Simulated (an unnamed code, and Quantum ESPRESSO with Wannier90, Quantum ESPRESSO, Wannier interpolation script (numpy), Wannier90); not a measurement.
# 1T MoSTe monolayer: Hall conductivities by two programs

Aim: run one cell of 1T MoSTe monolayer through two programs and see how far the Hall conductivities agree.

Main program and level: unnamed code, and Quantum ESPRESSO with Wannier90; PBE, plane waves, spinors with spin–orbit coupling; Wannier interpolation.

## Step 1: Set-up

The cell holds 3 atoms: 1 Mo, 1 S and 1 Te. Its edges and angles: a = 3.780 Å, b = 3.780 Å, c = 16.150 Å, α = 90.0°, β = 90.0°, γ = 120.0°. own sheet built from covalent radii, 13 A of vacuum; start for a relaxation. Vacuum lies along c.

 

## Step 2: Coarse relaxation

The built sheet is only a guess, so atoms and in-plane cell are relaxed first, cheaply: no spin–orbit coupling and a coarse mesh. The height of the cell is held.

File input.yaml:

```yaml
crystal:
  lattice:
    - [3.77986, 0.0, 0.0]
    - [-1.88993, 3.273455, 0.0]
    - [0.0, 0.0, 16.15]
  atoms:
    - { symbol: Mo, position: [0.0, 0.0, 0.51145255] }
    - { symbol: S, position: [0.33333333, 0.66666667, 0.59170969] }
    - { symbol: Te, position: [0.66666667, 0.33333333, 0.39683777] }
kpoints:
  mp_grid: { grid: [5, 5, 1] }
scf:
  occupations: { method: fermi_dirac, width: 0.05 }
  max_iter: 100
hamiltonian:
  xc: pbe
relax:
  adjacent_minimum: "off"
  f_tol: 0.05
  max_steps: 40
  cell: { fix: [c, alpha, beta] }
```

Run with:

```
dft run input.yaml --threads 4 --pin off --max-ram 10240MiB --backend cpu --events-out ev --progress --plain --runs-dir out
```

Numbers of over 12 decimals in the logs are rounded to 6 here.

Output:

```text
Engine: dft, aarch64-unknown-linux-gnu
Pseudopotentials: kind: paw
Pseudopotential: Mo, paw, valence charge 14, recommended cutoff 420 eV (normal), Mo.paw
Pseudopotential: S, paw, valence charge 6, recommended cutoff 420 eV (normal), S.paw
Pseudopotential: Te, paw, valence charge 16, recommended cutoff 420 eV (normal), Te.paw
Functional definition: PBE
  parameter kappa = 0.804
[...]
F+E_penalty+E_count = -12839.14876046 eV   max|allowed force component| = 2.338e-2 eV/Å   (the final SCF, on the basis selected at the relaxed cell)
  cell:  # Å, volume = 154.7047 Å³
    - [3.325830, -3.3604944881511394e-17, 0]
    - [-1.662915, 2.880254, 0]
    - [0, 0, 16.15]
  atoms:
    - { symbol: Mo, position: [0, 0, 0.511518] }
    - { symbol: S, position: [0.333333, 0.666667, 0.601650] }
    - { symbol: Te, position: [0.666667, 0.333333, 0.386832] }
[key lines of the parts left out:]
SCF converged after 8 iterations
Free energy (F): -12839.148760 eV
Fermi energy:    2.275272 eV
P = ⅓ Tr σ = 0.0292 GPa (0.292 kbar)
```

Run time: 4.5 s. Hardware: 4 threads of Arm Neoverse V2, shared host; peak memory 0.45 GiB.

Step by step:

| step | energy less that of the first step (eV) | largest force component (eV/Å) | pressure (GPa) | volume (Å³) |
| --- | --- | --- | --- | --- |
| 1 | 0.0000 | 1.0549 | -4.08 | 199.83 |
| 2 | -0.4486 | 0.9110 | -0.30 | 180.36 |
| 3 | -0.7298 | 0.6982 | -0.26 | 162.32 |
| 4 | -0.6695 | 1.0667 | 0.22 | 145.30 |
| 5 | -0.7785 | 0.1449 | -0.21 | 156.94 |
| 6 | -0.7823 | 0.0226 | 0.03 | 154.70 |
| 7* | -0.7806 | 0.0234 | 0.03 | 154.70 |

Relaxation steps marked * repeat the geometry before them on a plane-wave basis chosen anew for their cell, so energy and pressure can jump there. Relaxation step 4 was tried and not accepted.

Forces are held to the 6 operations that the run works with; a distortion that breaks them can't arise in this run.

| cell as run | before | after | change |
| --- | --- | --- | --- |
| a (Å) | 3.780 | 3.326 | -12.0 % |
| b (Å) | 3.780 | 3.326 | -12.0 % |

The atoms that moved most (Å, along periodic axes as changes of fractional coordinates times the final cell, across vacuum about the mean position):

| atom | dx | dy | dz | length |
| --- | --- | --- | --- | --- |
| Te3 | 0.000 | 0.000 | -0.162 | 0.162 |
| S2 | 0.000 | 0.000 | 0.161 | 0.161 |

Final coordinates:

```xyz
3
Lattice="3.3258 0.0000 0.0000 -1.6629 2.8803 0.0000 0.0000 0.0000 16.1500" Properties=species:S:1:pos:R:3
Mo    0.0000    0.0000    8.2610
S     0.0000    1.9202    9.7166
Te    1.6629    0.9601    6.2473
```

## Step 3: Relaxation

A finer mesh and a tighter force limit finish the relaxation; a new start also renews the basis for the changed cell.

File input.yaml:

```yaml
crystal:
  lattice:
    - [3.3258304737, 0.0, 0.0]
    - [-1.6629152368, 2.8802536789, 0.0]
    - [0.0, 0.0, 16.15]
  atoms:
    - { symbol: Mo, position: [0.0, 0.0, 0.5115182882] }
    - { symbol: S, position: [0.3333333333, 0.6666666667, 0.601650096] }
    - { symbol: Te, position: [0.6666666667, 0.3333333333, 0.3868316258] }
kpoints:
  mp_grid: { grid: [8, 8, 1] }
scf:
  occupations: { method: fermi_dirac, width: 0.05 }
  max_iter: 100
hamiltonian:
  xc: pbe
relax:
  adjacent_minimum: "off"
  f_tol: 0.01
  max_steps: 60
  cell: { fix: [c, alpha, beta] }
```

Output:

```text
[...]
Crystal: 3 atoms, lattice volume = 154.705 Å³
Basis set: ecut = 420 eV, 3077 PW (Γ), exchange–correlation on 48×48×216 points (8 copies of the dense FFT grid, shifted against one another)
Bands: 22, of which v1, the nominal top of the filled ones, is band 18 counted from 1 (17 counted from 0)
Symmetry: 6 space group operations
[...]
k-points: 10 of 64 (time reversal used)
[...]
0.000000       0.000000      -0.008930
  P = ⅓ Tr σ = -0.0019 GPa (-0.019 kbar)
--- Relaxed structure (3 steps of the walk, 3 accepted, 1 SCFs on fresh bases) ---
[...]
cell:  # Å, volume = 154.8180 Å³
    - [3.327049, -2.8878148530562035e-11, 0]
    - [-1.663524, 2.881309, 0]
    - [0, 0, 16.15]
  atoms:
    - { symbol: Mo, position: [0, 0, 0.511464] }
    - { symbol: S, position: [0.333333, 0.666667, 0.601859] }
    - { symbol: Te, position: [0.666667, 0.333333, 0.386676] }
[key lines of the parts left out:]
SCF converged after 7 iterations
Free energy (F): -12839.098476 eV
Fermi energy:    2.272594 eV
```

Run time: 3 s. Hardware: 4 threads; peak memory 0.42 GiB; 10 s of CPU time.

Little changed from the start: no atom moved by 0.005 Å and no cell edge by 0.1 %.

## Step 4: SCF on spinors, the unnamed code

A spin Hall current needs spin–orbit coupling here, so the states are spinors from the start. The run fixes the density and the energy scale for the windows of the Wannier step. A path through the zone is solved too, as a test for the model.

File input.yaml:

```yaml
crystal:
  lattice:
    - [3.3270488254, 0.0, 0.0]
    - [-1.6635244127, 2.8813088025, 0.0]
    - [0.0, 0.0, 16.15]
  atoms:
    - { symbol: Mo, position: [0.0, 0.0, 0.5114642016] }
    - { symbol: S, position: [0.3333333333, 0.6666666667, 0.6018593853] }
    - { symbol: Te, position: [0.6666666667, 0.3333333333, 0.3866764231] }
kpoints:
  mp_grid: { grid: [7, 7, 1] }
  band_path:
    path:
      - [0.0, 0.0, 0.0]
      - [0.5, 0.0, 0.0]
      - [0.3333333333, 0.3333333333, 0.0]
      - [0.0, 0.0, 0.0]
    npoints: 15
scf:
  occupations: { method: fermi_dirac, width: 0.05 }
  n_extra_bands: 12
  max_iter: 120
hamiltonian:
  xc: pbe
magnetization:
  noncollinear: true
  spin_orbit: true
output:
  write_bands: true
  eigenvalues: true
checkpoint:
  write: ck
```

Output:

```text
[...]
non-collinear run that drives no moment, with spin-orbit: no starting moment large enough to seed its density (crystal.atoms[].spin), no starting occupations that ask for one, no magnetisation constraint and no magnetic field, so the semilocal B_xc is pinned to zero
Crystal: 3 atoms, lattice volume = 154.818 Å³
Basis set: ecut = 420 eV, 3077 PW (Γ)
[...]
k-point 0: bands = [... 32 lower, 1.6473, 1.6473, 1.8817, 1.8817, 3.3231, 3.3231, 3.6961, 3.6961, ... 8 higher]
  k-point 1: bands = [... 32 lower, 1.3461, 1.3870, 1.7303, 1.7414, 3.0977, 3.1232, 3.7388, 3.7692, ... 8 higher]
  k-point 2: bands = [... 32 lower, 1.1430, 1.1654, 1.3153, 1.3536, 2.7278, 2.7411, 3.5331, 3.5590, ... 8 higher]
  k-point 7: bands = [... 32 lower, -0.7256, -0.6309, 2.1087, 2.1782, 2.5299, 2.5547, 3.4442, 3.5106, ... 8 higher]
[key lines of the parts left out:]
SCF converged after 9 iterations
Magnetization: |M| = 0.0000 μB,  M = (+0.0000, +0.0000, +0.0000) μB
Free energy (F): -12842.973702 eV
Fermi energy:    2.338990 eV
```

Run time: 13 s. Hardware: 4 threads; peak memory 0.91 GiB; 51 s of CPU time.

Numbers from this step:

| Quantity | Value |
| --- | --- |
| Fermi energy | 2.339 eV |
| gap, the smaller of mesh and path | 0.196 eV |

The run, held to time reversal, converged; its Fermi energy lies at 2.34 eV on this program's zero.

## Step 5: Topological invariants

The run restarts from the converged density, follows the filled states over planes of the zone, and reads parities where the symmetry of the state allows it.

input.yaml, the sections that differ from step 4:

```yaml
kpoints:
  mp_grid: { grid: [7, 7, 1] }
checkpoint:
  read: ck
output:
  topological_invariants: true
# crystal, scf, hamiltonian, magnetization: as in step 4
```

Output:

```text
[...]
Crystal: 3 atoms, lattice volume = 154.818 Å³
Basis set: ecut = 420 eV, 3077 PW (Γ)
Bands: 48, of which v1, the nominal top of the filled ones, is band 36 counted from 1 (35 counted from 0)
Symmetry: 6 space group operations + 6 with time reversal
[...]
k-points: 8 of 49 (time reversal used)
[...]
--- Topological invariants of the lowest 36 bands, as many as the electrons (of this functional, at the state reached) ---
  two sampled axes: the sheet's index is ν = 0
  bands 36 and 37 are separated throughout the plane, as estimated from the states at the SCF's k-points
  smallest direct gap kept (no minimum is searched for): 0.3517 eV, known to 1.5e-4 eV, at k = (0.2857, 0.2857, 0.0000) in reciprocal vectors
  plane       ν
  k3 = 0      0
[key lines of the parts left out:]
Converged-ψ floor refinement (derivative, response, wavefunction or occupation consumer): ⟨swp⟩=8.0  Hψ=2964  notcnv=0
SCF converged after 3 iterations
Magnetization: |M| = 0.0000 μB,  M = (+0.0000, +0.0000, +0.0000) μB
Free energy (F): -12842.973702 eV
Fermi energy:    2.338953 eV
```

Elapsed: 15 s, on 4 threads; peak memory 1 GiB.

Planes of the zone:

| normal | place | result |
| --- | --- | --- |
| b3 | centre | ν = 0 |

The Z₂ index is 0: no edge states are protected by time reversal.

## Step 6: The Wannier set

Hall sums need up to millions of k-points, far too many to solve directly. Wannier functions carry the Hamiltonian from a coarse mesh to any point. States in the frozen window are kept exactly on the mesh, and the wide outer window gives the s and p orbitals states to project on.

Trial orbitals: Mo 5s, Mo 4d, S 3s, S 3p, Te 5s and Te 5p (28 spinor functions). The windows are counted from 2.37 eV, midway between the highest filled and the lowest empty state of the run before: outer to 10.9 eV above it, frozen to 3.1 eV.

Changes to input.yaml since step 5:

```diff
@@ -23,2 +23,12 @@
 output:
-  topological_invariants: true
+  wannier:
+    kmesh: [5, 5, 1]
+    projections:
+      - { species: Mo, l: s, shell: 5 }
+      - { species: Mo, l: d, shell: 4 }
+      - { species: S, l: s, shell: 3 }
+      - { species: S, l: p, shell: 3 }
+      - { species: Te, l: s, shell: 5 }
+      - { species: Te, l: p, shell: 5 }
+    seedname: w
+    disentanglement: { window: [-11.92, 13.24], frozen_window: [-11.92, 5.47] }
```

Output:

```text
[...]
Crystal: 3 atoms, lattice volume = 154.818 Å³
Basis set: ecut = 420 eV, 3077 PW (Γ)
Bands: 48, of which v1, the nominal top of the filled ones, is band 36 counted from 1 (35 counted from 0)
Symmetry: 6 space group operations + 6 with time reversal
[...]
k-points: 8 of 49 (time reversal used)
Projection manifold: j_resolved (fully-relativistic pseudo-atomic orbitals)
[...]
k-point 0: bands = [... 32 lower, 1.6473, 1.6473, 1.8817, 1.8817, 3.3231, 3.3231, 3.6961, 3.6961, ... 8 higher]
  k-point 1: bands = [... 32 lower, 1.3461, 1.3869, 1.7303, 1.7414, 3.0976, 3.1231, 3.7388, 3.7692, ... 8 higher]
  k-point 2: bands = [... 32 lower, 1.1430, 1.1654, 1.3153, 1.3535, 2.7278, 2.7411, 3.5331, 3.5590, ... 8 higher]
  k-point 7: bands = [... 32 lower, -0.7256, -0.6310, 2.1087, 2.1782, 2.5299, 2.5547, 3.4441, 3.5106, ... 8 higher]
[key lines of the parts left out:]
SCF converged after 3 iterations
Magnetization: |M| = 0.0000 μB,  M = (+0.0000, +0.0000, +0.0000) μB
Free energy (F): -12842.973702 eV
Fermi energy:    2.338953 eV
```

Run time: 11 s. Hardware: 4 threads; peak memory 0.89 GiB; 41 s of CPU time.

The run warns that some states missed the solver's threshold; the test on the path below shows whether that reached the model.

The run wrote the overlaps, projections and energies for the next step.

## Step 7: Sums over the zone

The spin Berry curvature peaks sharply where spin–orbit coupling splits states near the Fermi energy, so the sum is repeated on finer meshes, and a temperature smooths the occupation step.

A script picks the subspace from the projections, lowers the spread by a short descent, and takes spin and orbital operators from the orthonormalised projections. Pairs of states closer than 0.02 eV are damped in the spin and orbital sums (the key broadening serves the optics alone). Meshes are rounded to multiples of the Wannier mesh, and the results are averaged over the point group, which imposes its zeros and equalities. The tops of the windows are set anew from the energies on the Wannier mesh. The cell holds 16.1 Å along the normal, vacuum included. Logs give S/cm of that cell; tables and results give the sheet's conductance, and components with a current or field along the normal have no meaning.

File berry.in:

```
seed = w
model = projections
fermi_energy = 2.36804
temperature = 100
threads = 4
meshes = 55 55 1  120 120 1  180 180 1
reduce_mesh = true
outer_window = -11.92 13.16
frozen_window = -11.92 5.47
subspace_iterations = 15
spread_steps = 150
start = atomic
broadening = 0.2
plane = -0.5 -0.5 -0.0  1 0 0  0 1 0
plane_points = 61
bands_file = bands.tsv
path = 0 0 0  0.5 0 0  0.33333333 0.33333333 0  0 0 0
check_window = 1.6
```

Run with:

```
python berry.py berry.in
```

Output:

```text
Wannier interpolation of Berry-phase quantities

 bands 68, functions 28, k-points 25 (5 5 1), neighbours 8
 states in the outer window: 44 to 49; frozen: 22 to 24
 subspace: Omega_I = 38.3705 A^2 after 15 iterations; least singular value of the projections 2.16e-01; spread descent 150 steps; share on the trial orbitals 0.9716
 total spread 46.8913 A^2
   n      centre (A)                     spread (A^2)
   1    0.0003   -0.0018    7.3044     3.6337
   2    0.0007    0.0001    7.3041     3.6376
   3    0.0000   -0.1578    8.2404     1.5922
   4    0.0000   -0.1577    8.2404     1.5928
   5   -0.0019   -0.0205    8.1853     1.5017
   6   -0.0018   -0.0206    8.1852     1.5016
[...]
sums are averaged over 12 operations of the point group (6 with time reversal)

 bands on the path within 1.6 eV of the Fermi level: miss against the run's own, r.m.s. 22.9 meV, largest 88 meV (681 levels)
 model ready after 3 s

 anomalous Hall conductivity at the Fermi level (S/cm)
   mesh            T = 0: yz          zx          xy    |  T: yz          zx          xy       seconds   points summed
   55   55    1          0.0         0.0         0.0  |         0.0         0.0         0.0       1.0      3025
  120  120    1          0.0         0.0         0.0  |         0.0         0.0         0.0       0.6      1525
  180  180    1          0.0         0.0         0.0  |         0.0         0.0         0.0       1.1      3175
 mesh 55 55 1: spin Hall z:xy x:yz y:zx       5.7       1.9       1.2; orbital     436.5     171.7     596.7; Nernst   0.000   0.000   0.000
 mesh 120 120 1: spin Hall z:xy x:yz y:zx       9.0       1.9       1.2; orbital     421.7     171.6     601.6; Nernst   0.000   0.000   0.000
 mesh 180 180 1: spin Hall z:xy x:yz y:zx       9.0       1.9       1.2; orbital     421.6     171.6     601.6; Nernst   0.000   0.000   0.000
 largest part removed by the averaging on the shifted mesh 55 55 1 (noise of model and mesh): ahc 0, shc 0, ohc 25

 at the Fermi level, T = 100 K: states below 18.000, density of states 0.000 /eV a cell
[...]
plasma energies xx yy zz (eV):    0.007    0.007    0.000
[...]
spin Hall conductivity ((hbar/e) S/cm); rows current, columns field
   x         4.0        0.0        0.0
             0.0       -4.0        1.9
             0.0       -1.2        0.0
   y         0.0       -4.0       -1.9
            -4.0        0.0        0.0
             1.2        0.0        0.0
   z         0.0        9.0        0.0
            -9.0        0.0        0.0
             0.0        0.0        0.0
 orbital (atom-centred) Hall conductivity ((hbar/e) S/cm); rows current, columns field
   x      -139.8        0.0        0.0
             0.0      139.8      171.6
             0.0     -601.6        0.0
   y         0.0      139.8     -171.6
           139.8        0.0        0.0
           601.6        0.0        0.0
   z         0.0      421.6        0.0
          -421.6        0.0        0.0
             0.0        0.0        0.0
[...]
curvature map on 61 x 61 points: largest |Omega| x y z (A^2)        7.7        8.6      146.1

 done after 7 s
```

Elapsed: 7.6 s, on 4 threads; peak memory 0.13 GiB; 15 s of CPU time.

The model follows the run's bands within 1.6 eV of the Fermi energy to 23 meV r.m.s. and 88 meV at worst, inside the 50 and 400 meV that were set as limits.

On the meshes from coarse to fine the spin Hall component z:xy at 100 K reads 0.024, 0.038 and 0.038 (hbar/e) e²/h. The value is small.

T = 100 K, mesh [180, 180, 1]. Spin Hall conductivity, z:xy against shift of the Fermi energy, zero at the neutral filling:

| shift of the Fermi energy (eV) | spin Hall conductivity, z:xy ((hbar/e) e²/h) |
| --- | --- |
| -1.50 | -0.315 |
| -1.40 | -0.454 |
| -1.30 | -0.646 |
| -1.20 | -1.14 |
| -1.10 | -2.24 |
| -1.00 | -1.27 |
| -0.90 | -0.357 |
| -0.80 | 0.119 |
| -0.65 | 0.29 |
| -0.55 | 0.498 |
| -0.45 | 0.524 |
| -0.35 | 0.559 |
| -0.25 | 0.559 |
| -0.15 | 0.304 |
| -0.05 | 0.04 |
| 0.00 | 0.038 |
| 0.05 | 0.033 |
| 0.15 | -0.071 |
| 0.25 | -0.335 |
| 0.35 | -0.398 |
| 0.45 | -0.42 |
| 0.55 | 0.306 |
| 0.65 | 0.568 |
| 0.80 | 0.783 |
| 0.90 | 1.38 |
| 1.00 | 2.95 |
| 1.10 | 0.733 |
| 1.20 | -0.037 |
| 1.30 | 0.349 |
| 1.40 | 0.039 |
| 1.50 | -0.003 |

## Step 8: Self-consistent run, Quantum ESPRESSO

The second program starts from the same cell.

File scf.in:

```
&control
  calculation = 'scf', prefix = 'w', outdir = './tmp', pseudo_dir = './pseudo'
/
&system
  ibrav = 0, nat = 3, ntyp = 3
  ecutwfc = 82
  occupations = 'smearing', smearing = 'fd', degauss = 0.003675
  nbnd = 49
  noncolin = .true., lspinorb = .true.
/
&electrons
  conv_thr = 1e-09, mixing_beta = 0.4, mixing_mode = 'TF', electron_maxstep = 100
/
CELL_PARAMETERS angstrom
 3.32704883 -0.00000000 0.00000000
 -1.66352441 2.88130880 -0.00000000
 0.00000000 0.00000000 16.15000000
ATOMIC_SPECIES
 Mo 1.0 Mo.upf
 S 1.0 S.upf
 Te 1.0 Te.upf
ATOMIC_POSITIONS crystal
 Mo -0.00000000 -0.00000000 0.51146420
 S 0.33333333 0.66666667 0.60185939
 Te 0.66666667 0.33333333 0.38667642
K_POINTS automatic
 7 7 1 0 0 0
```

Run with:

```
OMP_NUM_THREADS=1 mpirun -n 4 pw.x -nk 4 -in scf.in > scf.out
```

Output:

```text
[excerpt: banner, timings and solver notes left out]
Program PWSCF v.7.5 starts
     bravais-lattice index     =            0
     lattice parameter (alat)  =       6.2872  a.u.
     unit-cell volume          =    1044.7638 (a.u.)^3
     number of atoms/cell      =            3
     number of atomic types    =            3
     number of electrons       =        36.00
     number of Kohn-Sham states=           49
[...]
Called by electrons:
     Called by c_bands:
     Called by *egterg:
     Called by h_psi:
     General routines
     Parallel routines
=------------------------------------------------------------------------------=
   JOB DONE.
=------------------------------------------------------------------------------=
=------------------------------------------------------------------------------=
   JOB DONE.
=------------------------------------------------------------------------------=
[key lines of the parts left out:]
!    total energy              =    -372.31520530 Ry
the Fermi energy is     2.4301 ev
convergence has been achieved in  31 iterations
```

This step gave:

| Property | Result |
| --- | --- |
| Fermi energy | 2.430 eV |

The run, held to time reversal, converged; its Fermi energy lies at 2.43 eV on this program's zero.

(Continued in part 2 of 2.)

[Logs and program files are shortened in this print: banners, set-up blocks, solver, clock and traceback lines can be left out without a mark of their own.]

[Logs are printed without paths, hosts, clocks, repeated set-up lines and the standing remarks that a program may print on its own settings, such as how far it seeks lower states.]

[Hosts, paths, dates, database ids (printed as entryN), source tags and the programs' standing remarks are cut or masked in the printed files.]

[Where a cell is said to come from a database of computed structures, the database is the Materials Project.]

[Lattice constants of own cells that a recipe calls measured were typed without a cited source.]
